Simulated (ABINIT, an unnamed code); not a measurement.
# How the form of the self-energy moves the gap of AlGaP2 (zincblende [001] superlattice) (P-4m2)

Wanted: the gap of AlGaP2 (zincblende [001] superlattice) (P-4m2) under several approximations, with cost.

Main program and level: ABINIT 10.8.3; LDA and many-body steps on it, plane waves.

This is a report of a sequence of runs, with most program output left out.

The structure was built from a prototype and need not be the compound's stable phase.

### 1. The starting structure

It takes space group P-4m2 (No. 115, tetragonal). The conventional cell has a = 3.831 Å, b = 3.831 Å, c = 10.812 Å, α = 90.00°, β = 90.00°, γ = 90.00°. Nearest to Ga lie 4 P at 2.34 Å. Nearest to P lie 4 Ga at 2.34 Å. Nearest to P lie 2 Ga at 2.34 Å and 2 Al at 2.35 Å. Al has 4 P at 2.35 Å nearest. Nearest to P lie 4 Al at 2.35 Å. It derives from GaP. Farther neighbours are not listed.

Structure file:

```cif
data_structure
_symmetry_space_group_name_H-M 'P 1'
_symmetry_Int_Tables_number 1
_cell_length_a 3.8307
_cell_length_b 3.8307
_cell_length_c 10.8117
_cell_angle_alpha 90.000
_cell_angle_beta 90.000
_cell_angle_gamma 90.000
_cell_volume 158.65
loop_
_atom_site_label
_atom_site_type_symbol
_atom_site_fract_x
_atom_site_fract_y
_atom_site_fract_z
_atom_site_occupancy
Ga1 Ga 0.00000 0.00000 0.06344 1
P2 P 0.50000 0.00000 0.18750 1
Ga3 Ga 0.50000 0.50000 0.31156 1
P4 P 0.00000 0.50000 0.43610 1
Al5 Al 0.00000 0.00000 0.56161 1
P6 P 0.50000 0.00000 0.68750 1
Al7 Al 0.50000 0.50000 0.81339 1
P8 P 0.00000 0.50000 0.93890 1
```

The structure was relaxed with LDA. The structure type comes from a generator and need not be one that this composition takes. The runs that relaxed it are not among those shown.

### 2. Empty states on the mesh, 4×4×1 mesh, 495 bands

This step: ABINIT 10.8.3; DFT, LDA, plane waves, norm-conserving pseudopotentials.

The sums over transitions need many empty states on a uniform mesh; this step solves for them.

Contents of run.abi:

```
acell 3*1.0 Angstrom
rprim 
  3.830688026616 0.000000000000 0.000000000000
  0.000000000000 3.830688026616 0.000000000000
  0.000000000000 0.000000000000 10.811721954757
ntypat 3
znucl 31 15 13
natom 8
typat 1 2 1 2 3 2 3 2
xred 
  -0.000000000000 0.000000000000 0.063441387724
  0.500000000000 0.000000000000 0.187500000000
  0.500000000000 0.500000000000 0.311558612276
  -0.000000000000 0.500000000000 0.436103697688
  -0.000000000000 0.000000000000 0.561612115220
  0.500000000000 0.000000000000 0.687500000000
  0.500000000000 0.500000000000 0.813387884780
  -0.000000000000 0.500000000000 0.938896302312
pp_dirpath "pseudos"
pseudos "Ga.upf, P.upf, Al.upf"
ecut 45
ngkpt 4 4 1
nshiftk 1
shiftk 0 0 0
kptopt 1
chksymbreak 0
iscf -2
irdden 1
istwfk *1
nband 495
nbdbuf 44
tolwfr 1e-09
nstep 60
prtvol 0
indata_prefix "in"
outdata_prefix "out"
tmpdata_prefix "tmp"
```

Command:

```bash
> OMP_NUM_THREADS=1 mpirun -n 4 abinit run.abi > log
```

Elapsed: 23 min, on 4 MPI ranks of Arm Neoverse V1, shared host; peak memory 1.3 GiB; 1.6 h of CPU time.

This step gave:

```
gap                                                           : 1.370 eV
k of the valence top                                          : 0, 0, 0
k of the conduction bottom                                    : 0.5, 0.5, 0
least direct gap                                              : 1.387 eV
k points computed                                             : 6
lowest point of the top converged band, above the valence top : 98.4353 eV
```

On this mesh the gap is 1.370 eV.

The density comes from a self-consistent run that is not shown.

### 3. Screening, 4×4×1 mesh, 204 bands, screening to 141.5 eV

The RPA dielectric matrix is built and inverted for each q.

This step: RPA screening on LDA, plane waves, norm-conserving pseudopotentials.

run.abi: that of step 2 with these lines changed.

```diff
@@ -26,10 +26,11 @@
 chksymbreak 0
-iscf -2
-irdden 1
 istwfk *1
-nband 495
-nbdbuf 44
-tolwfr 1e-09
-nstep 60
-prtvol 0
+occopt 1
+irdwfk 1
+optdriver 3
+nband 204
+ecuteps 5.2
+inclvkb 2
+awtr 1
+symchi 1
 indata_prefix "in"
```

Run time: 7.4 min. Hardware: 4 MPI ranks; peak memory 5.6 GiB; 30 min of CPU time.

Numbers from this step:

```
ε∞ with local fields, on this mesh, along the program's q direction : 11.77
the same without local fields                                       : 13.15
plasma frequency                                                    : 24.31 eV
plane waves in the screening matrix                                 : 617
```

Local fields lower ε∞ by 11 %. On a Γ-centred mesh this coarse the value itself is usually too large, while a short band sum pulls it down.

### 4. G0W0, Godby-Needs plasmon pole

The self-energy is evaluated for the states that the input lists, and the levels follow from it, in one-shot runs by the linearised quasiparticle equation.

This step: G0W0 on LDA, plane waves, norm-conserving pseudopotentials.

run.abi: that of step 3 with these lines changed.

```diff
@@ -29,8 +29,17 @@
 irdwfk 1
-optdriver 3
+optdriver 4
 nband 204
+gwcalctyp 0
+ecutsigx 45
+symsigma 1
+nkptgw 2
+kptgw 
+  0.0000000000 0.0000000000 0.0000000000
+  0.5000000000 0.5000000000 0.0000000000
+bdgw 
+  33 36
+  33 36
 ecuteps 5.2
-inclvkb 2
-awtr 1
-symchi 1
+irdscr 1
+ppmodel 1
 indata_prefix "in"
```

It took 56 s on 4 MPI ranks; peak memory 4.2 GiB.

This step gave:

```
G0W0 gap on the points computed              : 2.129 eV
starting gap on the mesh                     : 1.370 eV
k of the valence top                         : 0, 0, 0
k of the conduction bottom                   : 0.5, 0.5, 0
Z at the valence top                         : 0.774
Z at the conduction bottom                   : 0.8
least direct G0W0 gap on the computed points : 2.143 eV
```

The gap on the mesh goes from 1.37 eV to 2.13 eV, a correction of +0.76 eV.

### 5. G0W0, Engel-Farid plasmon pole

run.abi: that of step 4 with these lines changed.

```diff
@@ -43,3 +43,3 @@
 irdscr 1
-ppmodel 1
+ppmodel 4
 indata_prefix "in"
```

Wall time 35 s (4 MPI ranks); peak memory 4 GiB.

Numbers from this step:

```
G0W0 gap on the points computed              : 2.176 eV
starting gap on the mesh                     : 1.370 eV
k of the valence top                         : 0, 0, 0
k of the conduction bottom                   : 0.5, 0.5, 0
Z at the valence top                         : 0.787
Z at the conduction bottom                   : 0.81
least direct G0W0 gap on the computed points : 2.193 eV
```

Against G0W0 in ABINIT (4×4×1 mesh, 204 bands, screening to 141.5 eV, Godby-Needs plasmon pole), the gap moves by +0.047 eV.

### 6. G0W0, von der Linden-Horsch plasmon pole

run.abi: that of step 5 with these lines changed.

```diff
@@ -43,3 +43,3 @@
 irdscr 1
-ppmodel 4
+ppmodel 3
 indata_prefix "in"
```

Elapsed: 35 s, on 4 MPI ranks; peak memory 4 GiB.

This step gave:

| Property | Result |
| --- | --- |
| G0W0 gap on the points computed | 2.133 eV |
| starting gap on the mesh | 1.370 eV |
| k of the valence top | 0, 0, 0 |
| k of the conduction bottom | 0.5, 0.5, 0 |
| least direct G0W0 gap on the computed points | 2.150 eV |

Against G0W0 in ABINIT (4×4×1 mesh, 204 bands, screening to 141.5 eV, Godby-Needs plasmon pole), the gap moves by +0.004 eV.

### 7. One-shot Hartree-Fock

This step: one-shot Hartree-Fock on LDA, plane waves, norm-conserving pseudopotentials.

run.abi: that of step 6 with these lines changed.

```diff
@@ -30,4 +30,4 @@
 optdriver 4
-nband 204
-gwcalctyp 0
+nband 38
+gwcalctyp 5
 ecutsigx 45
@@ -41,5 +41,4 @@
   33 36
-ecuteps 5.2
-irdscr 1
-ppmodel 3
+ixc_sigma 40
+fftgw 31
 indata_prefix "in"
```

The job ended after 8.5 s (4 MPI ranks; peak memory 1.2 GiB).

Numbers from this step:

- quasiparticle gap on the points computed: 7.409 eV
- starting gap on the mesh: 1.370 eV
- k of the valence top: 0, 0, 0
- k of the conduction bottom: 0.5, 0.5, 0
- least direct quasiparticle gap on the computed points: 7.484 eV

Against G0W0 in ABINIT (4×4×1 mesh, 204 bands, screening to 141.5 eV, Godby-Needs plasmon pole), the gap moves by +5.280 eV.

### 8. The runs together

Times are wall times on 4 MPI ranks of Arm Neoverse V1, shared host, good to a factor of about two. A run's time includes the screening step that it read.

| run | mesh | bands | screening cutoff (eV) | DFT gap (eV) | gap on the mesh (eV) | direct (eV) | ε∞ used | time |
| --- | --- | --- | --- | --- | --- | --- | --- | --- |
| G0W0, Godby-Needs plasmon pole | 4×4×1 | 204 | 141.5 | 1.370 | 2.129 | 2.143 | 11.77 | 8.3 min |
| G0W0, Engel-Farid plasmon pole | 4×4×1 | 204 | 141.5 | 1.370 | 2.176 | 2.193 | 11.77 | 8 min |
| G0W0, von der Linden-Horsch plasmon pole | 4×4×1 | 204 | 141.5 | 1.370 | 2.133 | 2.150 | 11.77 | 8 min |
| one-shot Hartree-Fock | 4×4×1 | - | - | 1.370 | 7.409 | 7.484 | - | 8.5 s |

### 9. Summary of results

```
G0W0, Godby-Needs plasmon pole           : 2.129 eV
G0W0, Engel-Farid plasmon pole           : 2.176 eV
G0W0, von der Linden-Horsch plasmon pole : 2.133 eV
one-shot Hartree-Fock                    : 7.409 eV
known limits                             : not at the basis limit; no spin-orbit coupling; coarse k mesh
```

**Reading.** G0W0, Engel-Farid plasmon pole: +0.047 eV against G0W0, Godby-Needs plasmon pole. G0W0, von der Linden-Horsch plasmon pole: +0.004 eV against G0W0, Godby-Needs plasmon pole. One-shot Hartree-Fock: +5.280 eV against G0W0, Godby-Needs plasmon pole. Bare exchange alone opens the gap to 7.41 eV; against G0W0, correlation takes back 5.28 eV. Bands and cutoff are finite, so the gap is not at the basis limit. The miss can reach some tenths of an eV and take either sign; the mesh is an error of its own. In the G0W0 runs levels were corrected at 2 k points alone, so a gap called «on the mesh» is the least over those, and an edge elsewhere would be missed. The 4×4×1 mesh is coarse for this cell, which bears on the long-range parts of exchange and screening. The many-body steps are scalar-relativistic: spin-orbit coupling is not in them.

[Paths, hosts, dates, memory and timing lines, banners, echoed tables and standing remarks are left out of the program output.]

[Logs are printed without paths, hosts, clocks, repeated set-up lines and the standing remarks that a program may print on its own settings, such as how far it seeks lower states.]

[Runs of the session that timed out or met a known fault of the program may be left out.]

[Hosts, paths, dates, database ids (printed as entryN), source tags and the programs' standing remarks are cut or masked in the printed files.]

[G0W0 gaps are taken among the corrected bands and points alone; a level outside them can change the order at an edge.]

[Where the unnamed code stands beside ABINIT at settings called matched, ABINIT's density can come from a denser mesh and the files from another edition; pairs whose starting gaps differed by over 0.03 eV were left out, so agreement reads better than it is.]
